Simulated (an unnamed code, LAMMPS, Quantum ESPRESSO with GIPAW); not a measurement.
# 29Si and 27Al NMR of a model of aluminosilicate glass, part 3 of 3

LAMMPS, the unnamed code and Quantum ESPRESSO with GIPAW; PBE.

So far. Step 3 (Electric field gradients): Electrostatic potential energy in the ac plane at fractional y = 0.830, with atoms of Al and Ca and O within 0.2 Å of it. With pseudopotentials it is smooth inside the atoms' cores, unlike the true potential.

## 5. Shieldings

Level of this step: DFT, PBE, plane-wave PAW (pslibrary 1.0.0 recipes), scalar-relativistic, GIPAW shieldings (Quantum ESPRESSO with GIPAW).

A weak, long-wave magnetic field induces currents, and the field that they make at each nucleus is its shielding.

nmr.in reads:

```
&inputgipaw
  job = 'nmr'
  prefix = 'x'
  tmp_dir = './tmp/'
  restart_mode = 'from_scratch'
  verbosity = 'low'
  q_gipaw = 0.01
  spline_ps = .true.
  conv_threshold = 1.0d-12
  use_nmr_macroscopic_shape = .false.
  pawproj(1) = .true.
  pawproj(2) = .true.
  pawproj(3) = .true.
  pawproj(4) = .true.
/
```

On the command line:

```
$ mpirun -np 4 gipaw.x -in nmr.in > nmr.out
```

The log of the run:

```text
[banner, memory and clock lines left out]
[a note of our patched build left out]

     Parallelizing q-star over 1 images

     IMPORTANT: XC functional enforced from input :
     Exchange-correlation= PBE
                           (   1   4   3   4   0   0   0)
     Any further DFT definition will be discarded
     Please, verify this is what you really want

     Check: negative core charge=   -0.000003
[...]
projs nearly linearly dependent: l=0  n1,n2= 1, 2  s=  0.99170024
[...]
alpha_pv=     77.1864 eV

     spline_ps is .false., expect some extrapolation errors

     q-space interpolation up to    60.00 Rydberg

     GIPAW job: nmr
     NMR macroscopic correction: no
[...]
Computing the magnetic susceptibility     isolve=0    ethr=  0.1000E-11
     Starting from scratch
     k-point #    1 of     4      pool #  1
[...]
End of magnetic susceptibility calculation

     f-sum rule (1st term):
          -192.0074         -0.0179          0.0169
            -0.0177       -192.0284          0.0067
             0.0172          0.0074       -192.0364

     f-sum rule (2nd term):
            -4.6697          0.0178         -0.0199
             0.0174         -4.6483         -0.0057
            -0.0201         -0.0061         -4.6448

     f-sum rule (should be  -196.7063):
          -196.6770         -0.0001         -0.0029
            -0.0003       -196.6768          0.0010
            -0.0029          0.0013       -196.6812

[... susceptibilities left out ...]
     Contributions to the NMR chemical shifts: -------------------------------

     Macroscopic shape contribution in ppm:                    0.00
             0.0000          0.0000          0.0000
             0.0000          0.0000          0.0000
             0.0000          0.0000          0.0000

     Core contribution in ppm:

     Atom  1  Si  pos: (  0.535788  0.652774  0.166456)  core sigma:         837.79
     Atom  2  Si  pos: (  0.935553  0.563786  0.925765)  core sigma:         837.79
     Atom  3  Si  pos: (  0.111151  0.167164  0.268186)  core sigma:         837.79
     Atom  4  Si  pos: (  0.802746  0.178934 -0.023449)  core sigma:         837.79
     Atom  5  Al  pos: (  0.176295  0.332060  0.709296)  core sigma:         766.76
     Atom  6  Al  pos: (  0.442303  0.295905  0.013840)  core sigma:         766.76
     Atom  7  Al  pos: (  0.615134  0.860888  0.868695)  core sigma:         766.76
     Atom  8  Al  pos: (  0.855322  0.475730  0.408769)  core sigma:         766.76
     Atom  9  Al  pos: (  0.184754  0.553741  0.346052)  core sigma:         766.76
     Atom 10  Al  pos: (  0.813807  0.136084  0.608023)  core sigma:         766.76
     Atom 11  Ca  pos: (  0.518903  0.511679  0.692103)  core sigma:        1265.05
     Atom 12  Ca  pos: (  0.480902 -0.000984  0.325499)  core sigma:        1265.05
     Atom 13  Ca  pos: (  0.888911  0.842516  0.255460)  core sigma:        1265.05
     Atom 14  Ca  pos: (  0.156035  0.860629  0.677153)  core sigma:        1265.05
     Atom 15  O   pos: (  0.715836  0.068428  0.826862)  core sigma:         271.07
     Atom 16  O   pos: (  0.166673  0.001641  0.387479)  core sigma:         271.07
     Atom 17  O   pos: (  0.288605  0.235926  0.172373)  core sigma:         271.07
     Atom 18  O   pos: (  0.015613  0.654342  0.483007)  core sigma:         271.07
     Atom 19  O   pos: (  1.007340  0.334318  0.297731)  core sigma:         271.07
[...]
Atom 35  O   pos: (  0.743314 -0.013116  0.451376)  core sigma:         271.07

     Bare contribution in ppm:

     Atom  1  Si  pos: (  0.535788  0.652774  0.166456)  bare sigma:         -28.37
[...]
Atom  2  Si  pos: (  0.935553  0.563786  0.925765)  bare sigma:         -26.89
[...]
Atom  3  Si  pos: (  0.111151  0.167164  0.268186)  bare sigma:         -27.55
[...]
Atom 11  Ca  pos: (  0.518903  0.511679  0.692103)  Total sigma:        1046.16
[...]
Ca     11    anisotropy:   -126.25    eta:    0.8526
[...]
Atom 12  Ca  pos: (  0.480902 -0.000984  0.325499)  Total sigma:        1081.99
[...]
Ca     12    anisotropy:    189.43    eta:    0.1993
[...]
Atom 13  Ca  pos: (  0.888911  0.842516  0.255460)  Total sigma:        1044.07
[...]
Ca     13    anisotropy:    -58.13    eta:    0.9824
[...]
Atom 14  Ca  pos: (  0.156035  0.860629  0.677153)  Total sigma:        1100.93
[...]
Ca     14    anisotropy:   -131.21    eta:    0.9591
[...]
Atom 15  O   pos: (  0.715836  0.068428  0.826862)  Total sigma:         194.27
[...]
O      15    anisotropy:     37.31    eta:    0.4222
[...]
Atom 16  O   pos: (  0.166673  0.001641  0.387479)  Total sigma:         111.52
[...]
O      16    anisotropy:    -55.99    eta:    0.8361
[...]
Atom 17  O   pos: (  0.288605  0.235926  0.172373)  Total sigma:         190.02
[...]
O      17    anisotropy:     34.17    eta:    0.7751
[...]
Atom 18  O   pos: (  0.015613  0.654342  0.483007)  Total sigma:         110.29
[...]
O      18    anisotropy:    -68.02    eta:    0.4715
[...]
Atom 19  O   pos: (  1.007340  0.334318  0.297731)  Total sigma:         154.43
[...]
O      19    anisotropy:     27.97    eta:    0.3530
[...]
Atom 20  O   pos: (  0.371357  0.698668  0.295472)  Total sigma:         164.05
[...]
O      20    anisotropy:     22.20    eta:    0.4442
[...]
Atom 21  O   pos: (  0.967434  0.079403  0.075498)  Total sigma:         168.36
[...]
O      21    anisotropy:     38.71    eta:    0.5760
[...]
Atom 22  O   pos: (  0.285285  0.428509  0.522753)  Total sigma:         104.76
[...]
O      22    anisotropy:    110.06    eta:    0.3505
[...]
Atom 23  O   pos: (  0.490224  0.519688  0.009981)  Total sigma:         186.78
[...]
O      23    anisotropy:     56.28    eta:    0.4124
[...]
Atom 24  O   pos: (  0.806449  0.387972  0.943134)  Total sigma:         186.71
[...]
O      24    anisotropy:     66.07    eta:    0.0572
[...]
Atom 25  O   pos: (  0.744804  0.354763  0.566087)  Total sigma:         171.67
[...]
O      25    anisotropy:     66.64    eta:    0.3497
[...]
Atom 26  O   pos: (  0.367633  0.267126  0.821594)  Total sigma:         170.70
[...]
O      26    anisotropy:    -33.50    eta:    0.8609
[...]
Atom 27  O   pos: (  0.039899  0.143696  0.706409)  Total sigma:         170.00
[...]
O      27    anisotropy:     43.59    eta:    0.7365
[...]
Atom 28  O   pos: (  0.629382  0.183774  0.099711)  Total sigma:         179.11
[...]
O      28    anisotropy:     38.75    eta:    0.5231
[...]
Atom 29  O   pos: (  0.064865  0.614379  0.133787)  Total sigma:         164.40
[...]
O      29    anisotropy:     38.64    eta:    0.3973
[...]
Atom 30  O   pos: (  0.443808  0.807725  0.729387)  Total sigma:          77.26
[...]
O      30    anisotropy:    146.98    eta:    0.4797
[...]
Atom 31  O   pos: (  0.086025  0.519923  0.827192)  Total sigma:         178.68
[...]
O      31    anisotropy:     44.50    eta:    0.0822
[...]
Atom 32  O   pos: (  0.699818  0.591043  0.288094)  Total sigma:         182.04
[...]
O      32    anisotropy:     20.29    eta:    0.7552
[...]
Atom 33  O   pos: (  0.801336  0.716487  0.849229)  Total sigma:         200.77
[...]
O      33    anisotropy:     56.47    eta:    0.0787
[...]
Atom 34  O   pos: (  0.607839  0.838796  0.077259)  Total sigma:         166.27
[...]
O      34    anisotropy:     26.28    eta:    0.7541
[...]
Atom 35  O   pos: (  0.743314 -0.013116  0.451376)  Total sigma:          54.80
[...]
O      35    anisotropy:   -137.03    eta:    0.5944
[...]
```

This build of gipaw.x prints that it isn't audited and that its numbers are no references by themselves.

The f-sum rule, a check on cutoff and mesh, is missed by at most 0.030 electrons on its diagonal, or 8.4e-4 an atom.

## 6. NMR parameters atom by atom

To read the numbers as a spectroscopist would, each atom is sorted by its first and second neighbours.

Reference lines, from the same functional and files: 29Si: δ = (307.6 − σ) / 1.246, zero at TMS, fitted to 11 measured sites in Al2Si2O5(OH)4, Al2SiO5, BaSiO3, Li2Si2O5, LiAlSi2O6, Mg3Si4O10(OH)2, Na2Si2O5, SiO2 and SrLi2SiO4 and others, with a scatter of 1.4 ppm (standard error over the points kept); 27Al: δ = (560.1 − σ) / 0.902, zero at aqueous Al3+, fitted to 7 measured sites in Al2O3, Al2PO4(OH)3, Al2SiO5, AlOOH, AlPO4 and Na2Al2B2O7, with a scatter of 4.0 ppm (standard error over the points kept). Those crystals were relaxed in atoms and cell by the unnamed code on the PAW set used for this model (soft_1). The σ that goes into the lines is σ_iso plus the shape term of a spherical sample, 7.9 ppm here. No line is used for 43Ca: fewer than four measured compounds were at hand. The silicon line rests on four-coordinate oxides alone. Of the shifts, some of 27Al (fitted from 12.6 to 70.3 ppm) lie beyond the fitted range, where the error can exceed the scatter.

The shieldings hold no macroscopic shape term. Neighbours count within bond cut-offs, each next neighbour once, also across a shared edge; Qn counts bridges to any network cation, and angles are those at anions between two network cations; modifiers count anions within a fixed reach (Li 2.6, Na and Ca 3.0, Sr 3.2, Ba 3.4, K 3.45 Å to O), and bonds to H stay out of an anion's mean; (×n) marks like atoms. Qn is a tetrahedron with n bridging anions; a number in brackets is a coordination number. C_Q is for 27Al, 17O and 43Ca.

| atom | surroundings | further | mean bond (Å) | bridge angle (°) | σ_iso (ppm) | span (ppm) | δ_iso (ppm) | C_Q (MHz) | η_Q |
| --- | --- | --- | --- | --- | --- | --- | --- | --- | --- |
| Si1 | Q4 | next 4 Al | 1.633 | 136 | 402.9 | 47.8 | -82.8 | - | - |
| Si2 | Q4 | next 3 Al, 1 Si | 1.648 | 150 | 419.4 | 81.8 | -96.0 | - | - |
| Si3 | Q3 | next 3 Al, 1 Si (an anion bridges three) | 1.640 | 146 | 413.8 | 89.9 | -91.5 | - | - |
| Si4 | Q4 | next 3 Al, 2 Si (an anion bridges three) | 1.639 | 134 | 411.8 | 44.5 | -89.9 | - | - |
| Al5 | Al[4] | next 3 Al, 1 Si | 1.793 | 129 | 482.9 | 52.2 | 76.8 | -7.01 | 0.61 |
| Al6 | Al[4] | next 1 Al, 3 Si | 1.749 | 133 | 483.9 | 51.6 | 75.6 | -7.46 | 0.73 |
| Al7 | Al[4] | next 1 Al, 3 Si (an anion bridges three) | 1.805 | 136 | 493.2 | 87.8 | 65.4 | -11.52 | 0.14 |
| Al8 | Al[4] | next 2 Al, 2 Si (an anion bridges three) (a shared edge) | 1.770 | 127 | 490.2 | 79.4 | 68.7 | 11.56 | 0.89 |
| Al9 | Al[5] | next 2 Al, 3 Si (an anion bridges three) (a shared edge) | 1.906 | 125 | 517.6 | 40.0 | 38.4 | 11.88 | 0.45 |
| Al10 | Al[4] | next 3 Al, 1 Si (an anion bridges three) | 1.795 | 122 | 482.0 | 82.4 | 77.9 | 12.04 | 0.77 |
| Ca11 | Ca[6] | - | 2.494 | - | 1046 | 162 | - | 3.67 | 1.00 |
| Ca12 | Ca[6] | - | 2.484 | - | 1082 | 202 | - | 5.92 | 0.48 |
| Ca13 | Ca[7] | - | 2.424 | - | 1044 | 77 | - | 2.81 | 0.31 |
| Ca14 | Ca[5] | - | 2.489 | - | 1101 | 173 | - | -3.79 | 0.62 |
| O15 | O on 3 (AlAlSi) | - | 1.806 | - | 194.3 | 42.6 | - | 4.91 | 0.50 |
| O16 | non-bridging Si-O | near 3 Ca | 1.613 | - | 111.5 | 71.6 | - | -3.34 | 0.51 |
| O17 | bridging Al-O-Si | near 1 Ca | 1.686 | 163 | 190.0 | 43.0 | - | -4.11 | 0.12 |
| O18 | bridging Al-O-Al | near 2 Ca | 1.819 | 96 | 110.3 | 78.7 | - | 3.02 | 0.64 |
| O19 | O on 3 (AlAlSi) | - | 1.850 | - | 154.4 | 31.3 | - | -4.69 | 0.67 |
| O20 | bridging Al-O-Si | near 1 Ca | 1.738 | 126 | 164.0 | 25.5 | - | 4.27 | 0.81 |
| O21 | bridging Si-O-Si | near 1 Ca | 1.667 | 129 | 168.4 | 46.1 | - | -5.02 | 0.41 |
| O22 | bridging Al-O-Al | near 1 Ca | 1.813 | 127 | 104.8 | 122.9 | - | -2.86 | 0.19 |
| O23 | bridging Al-O-Si | near 1 Ca | 1.676 | 131 | 186.8 | 64.0 | - | -3.39 | 0.93 |
| O24 | bridging Si-O-Si | - | 1.638 | 155 | 186.7 | 67.3 | - | -6.15 | 0.30 |
| O25 | bridging Al-O-Al | near 1 Ca | 1.756 | 119 | 171.7 | 74.4 | - | -2.53 | 0.89 |
| O26 | bridging Al-O-Al | near 1 Ca | 1.739 | 122 | 170.7 | 43.1 | - | 1.56 | 0.99 |
| O27 | bridging Al-O-Al | near 1 Ca | 1.769 | 126 | 170.0 | 54.3 | - | 2.68 | 0.88 |
| O28 | bridging Al-O-Si | near 1 Ca | 1.706 | 117 | 179.1 | 45.5 | - | -3.83 | 0.78 |
| O29 | bridging Al-O-Si | near 1 Ca | 1.775 | 150 | 164.4 | 43.8 | - | -4.84 | 0.50 |
| O30 | non-bridging Al-O | near 2 Ca | 1.733 | - | 77.3 | 170.5 | - | -1.95 | 0.33 |
| O31 | bridging Al-O-Si | near 1 Ca | 1.728 | 141 | 178.7 | 45.7 | - | -4.52 | 0.51 |
| O32 | bridging Al-O-Si | near 1 Ca | 1.684 | 166 | 182.0 | 25.4 | - | -4.32 | 0.17 |
| O33 | bridging Al-O-Si | near 1 Ca | 1.731 | 152 | 200.8 | 57.9 | - | -4.82 | 0.10 |
| O34 | bridging Al-O-Si | near 2 Ca | 1.754 | 120 | 166.3 | 32.9 | - | -3.56 | 0.57 |
| O35 | non-bridging Al-O | near 2 Ca | 1.736 | - | 54.8 | 164.2 | - | -1.65 | 0.47 |

Gathered by surroundings (P_Q = |C_Q| (1 + η²/3)^½):

| nucleus | surroundings | atoms | scale | mean (ppm) | range (ppm) | mean P_Q (MHz) |
| --- | --- | --- | --- | --- | --- | --- |
| 29Si | Q4 | 3 | δ_iso | -89.6 | -96.0 to -82.8 | - |
| 29Si | Q3 | 1 | δ_iso | -91.5 | - | - |
| 27Al | Al[4] | 5 | δ_iso | 72.9 | 65.4 to 77.9 | 10.65 |
| 27Al | Al[5] | 1 | δ_iso | 38.4 | - | 12.28 |
| 17O | non-bridging Al-O | 2 | σ_iso | 66.0 | 54.8 to 77.3 | 1.85 |
| 17O | non-bridging Si-O | 1 | σ_iso | 111.5 | - | 3.48 |
| 17O | bridging Al-O-Al | 5 | σ_iso | 145.5 | 104.8 to 171.7 | 2.75 |
| 17O | O on 3 (AlAlSi) | 2 | σ_iso | 174.4 | 154.4 to 194.3 | 5.07 |
| 17O | bridging Si-O-Si | 2 | σ_iso | 177.5 | 168.4 to 186.7 | 5.69 |
| 17O | bridging Al-O-Si | 9 | σ_iso | 179.1 | 164.0 to 200.8 | 4.39 |
| 43Ca | Ca[7] | 1 | σ_iso | 1044 | - | 2.86 |
| 43Ca | Ca[6] | 2 | σ_iso | 1064 | 1046 to 1082 | 5.19 |
| 43Ca | Ca[5] | 1 | σ_iso | 1101 | - | 4.03 |

Simulated spectrum: 29Si MAS at 20 kHz, 20 T (169.3 MHz), lines broadened by 4 ppm; rigid lattice, with dipolar and J couplings left out.

δ (ppm), intensity and a bar:
```
    -66.3       0.00 
    -67.6       0.00 
    -68.9       0.00 
    -70.2       0.00 
    -71.6       0.01 
    -72.9       0.01 
    -74.2       0.01 
    -75.5       0.01 
    -76.9       0.02 #
    -78.2       0.04 #
    -79.5       0.11 ###
    -80.8       0.30 #########
    -82.2       0.53 ################
    -82.8       0.57 #################
    -83.5       0.53 ################
    -84.8       0.31 #########
    -86.1       0.18 #####
    -87.5       0.29 #########
    -88.8       0.62 ###################
    -90.1       0.95 #############################
    -90.8       1.00 ##############################
    -91.4       0.95 ############################
    -92.8       0.66 ####################
    -94.1       0.52 ###############
    -95.4       0.59 ##################
    -95.9       0.60 ##################
    -96.8       0.53 ################
    -98.1       0.28 ########
    -99.4       0.10 ###
   -100.7       0.04 #
   -102.1       0.02 #
   -103.4       0.01 
   -104.7       0.01 
   -106.0       0.01 
   -107.4       0.01 
   -108.7       0.01 
   -110.0       0.01 
   -111.3       0.00 
   -112.5       0.00
```

Well-separated maxima, weaker and overlapping ones left out (ppm: height): -82.8: 0.57, -90.8: 1.00, -95.9: 0.60.

Simulated spectrum: 27Al fast MAS, 11.7 T (129.9 MHz), central transition to second order, lines broadened by 4 ppm; rigid lattice, with dipolar and J couplings and satellite transitions left out.

δ (ppm), intensity and a bar:
```
     99.6       0.00 
     93.5       0.00 
     87.4       0.00 
     81.3       0.01 
     75.1       0.24 #######
     69.0       0.46 ##############
     62.9       0.66 ####################
     56.8       0.81 ########################
     52.2       1.00 ##############################
     50.6       0.97 #############################
     44.5       0.76 #######################
     38.4       0.55 ################
     32.3       0.50 ###############
     26.2       0.45 ##############
     20.0       0.48 ##############
     13.9       0.49 ###############
      7.8       0.58 ##################
      1.7       0.66 ####################
     -4.5       0.55 ################
    -10.6       0.36 ###########
    -16.7       0.24 #######
    -22.8       0.23 #######
    -28.9       0.25 #######
    -35.1       0.24 #######
    -41.2       0.17 #####
    -47.3       0.15 #####
    -53.4       0.11 ###
    -59.6       0.09 ###
    -65.7       0.03 #
    -71.8       0.02 #
    -77.9       0.02 
    -84.0       0.01 
    -90.2       0.01 
    -96.3       0.00 
   -102.4       0.00 
   -108.5       0.00 
   -114.1       0.00
```

Well-separated maxima, weaker and overlapping ones left out (ppm: height): 52.2: 1.00, 1.7: 0.66.

## 7. What came out

| Property | Result |
| --- | --- |
| non-bridging anions per network cation | 0.30 |
| 29Si in Q4 | 3 atoms, mean δ_iso -89.6 ppm |
| 29Si in Q3 | 1 atom, mean δ_iso -91.5 ppm |
| 27Al, Al with 4 neighbours | 5 atoms, mean δ_iso 72.9 ppm, mean P_Q 10.65 MHz |
| 27Al, Al with 5 neighbours | 1 atom, mean δ_iso 38.4 ppm, mean P_Q 12.28 MHz |
| 17O, non-bridging Al-O | 2 atoms, mean σ_iso 66.0 ppm, mean P_Q 1.85 MHz |
| 17O, non-bridging Si-O | 1 atom, mean σ_iso 111.5 ppm, mean P_Q 3.48 MHz |
| 17O, bridging Al-O-Al | 5 atoms, mean σ_iso 145.5 ppm, mean P_Q 2.75 MHz |
| 17O, O on 3 (AlAlSi) | 2 atoms, mean σ_iso 174.4 ppm, mean P_Q 5.07 MHz |
| 17O, bridging Si-O-Si | 2 atoms, mean σ_iso 177.5 ppm, mean P_Q 5.69 MHz |
| 17O, bridging Al-O-Si | 9 atoms, mean σ_iso 179.1 ppm, mean P_Q 4.39 MHz |
| 43Ca, Ca with 7 neighbours | 1 atom, mean σ_iso 1044 ppm, mean P_Q 2.86 MHz |
| 43Ca, Ca with 6 neighbours | 2 atoms, mean σ_iso 1064 ppm, mean P_Q 5.19 MHz |
| 43Ca, Ca with 5 neighbours | 1 atom, mean σ_iso 1101 ppm, mean P_Q 4.03 MHz |

The 35 atoms fall into 13 classes of surroundings; 29Si covers δ_iso -96.0 to -82.8 ppm over Q4 and Q3. The mean 29Si shift doesn't fall clearly at every step from Q3 to Q4 here (+2.0 ppm per bridge), as the usual order would have it; the next neighbours differ from site to site, which moves the shift too. Higher coordination shields Al: the mean shift drops by 35 ppm for each further neighbour, judged on single atoms in some classes. Non-bridging oxygens have smaller couplings than bridging ones (mean P_Q 2.4 against 4.0 MHz), as their bonds to the modifiers are more ionic. Al-O-Si bridges have a mean P_Q of 4.4 MHz and Si-O-Si bridges 5.7 MHz, the drop that parts them in ¹⁷O MQMAS. The cell grew by 5.8 % in volume. A cell this small, quenched at 100 K/ps, samples local units but gives no reliable shares of them. Strain and the lack of motion tend to raise the couplings of tetrahedral and modifier sites above measured ones. Non-bridging oxygen on aluminium is rare in real glasses unless modifiers are in large excess, and a fast quench makes more of it. In tests on four oxide crystals this set-up gave field gradients 4 to 9 % above those of a second PAW code at oxygen, and 6 % below at Al in corundum. Semilocal functionals place the empty d states of Ca too low, which deshields neighbouring O and F too much. The k mesh (2×2×2, shifted) is coarse and was not converged for this cell.

[Banner, clock, file and message-heading lines were taken out of the pw.x and gipaw.x logs.]

[Logs are printed without paths, hosts, clocks, repeated set-up lines and the standing remarks that a program may print on its own settings, such as how far it seeks lower states.]

[Hosts, paths, dates, database ids (printed as entryN), source tags and the programs' standing remarks are cut or masked in the printed files.]

[Where a shifted k mesh is named, it is that of the shielding runs; field gradients and relaxations by the unnamed code can have run on the unshifted mesh.]

[This study's Quantum ESPRESSO runs used a patched development version (8.0dev).]
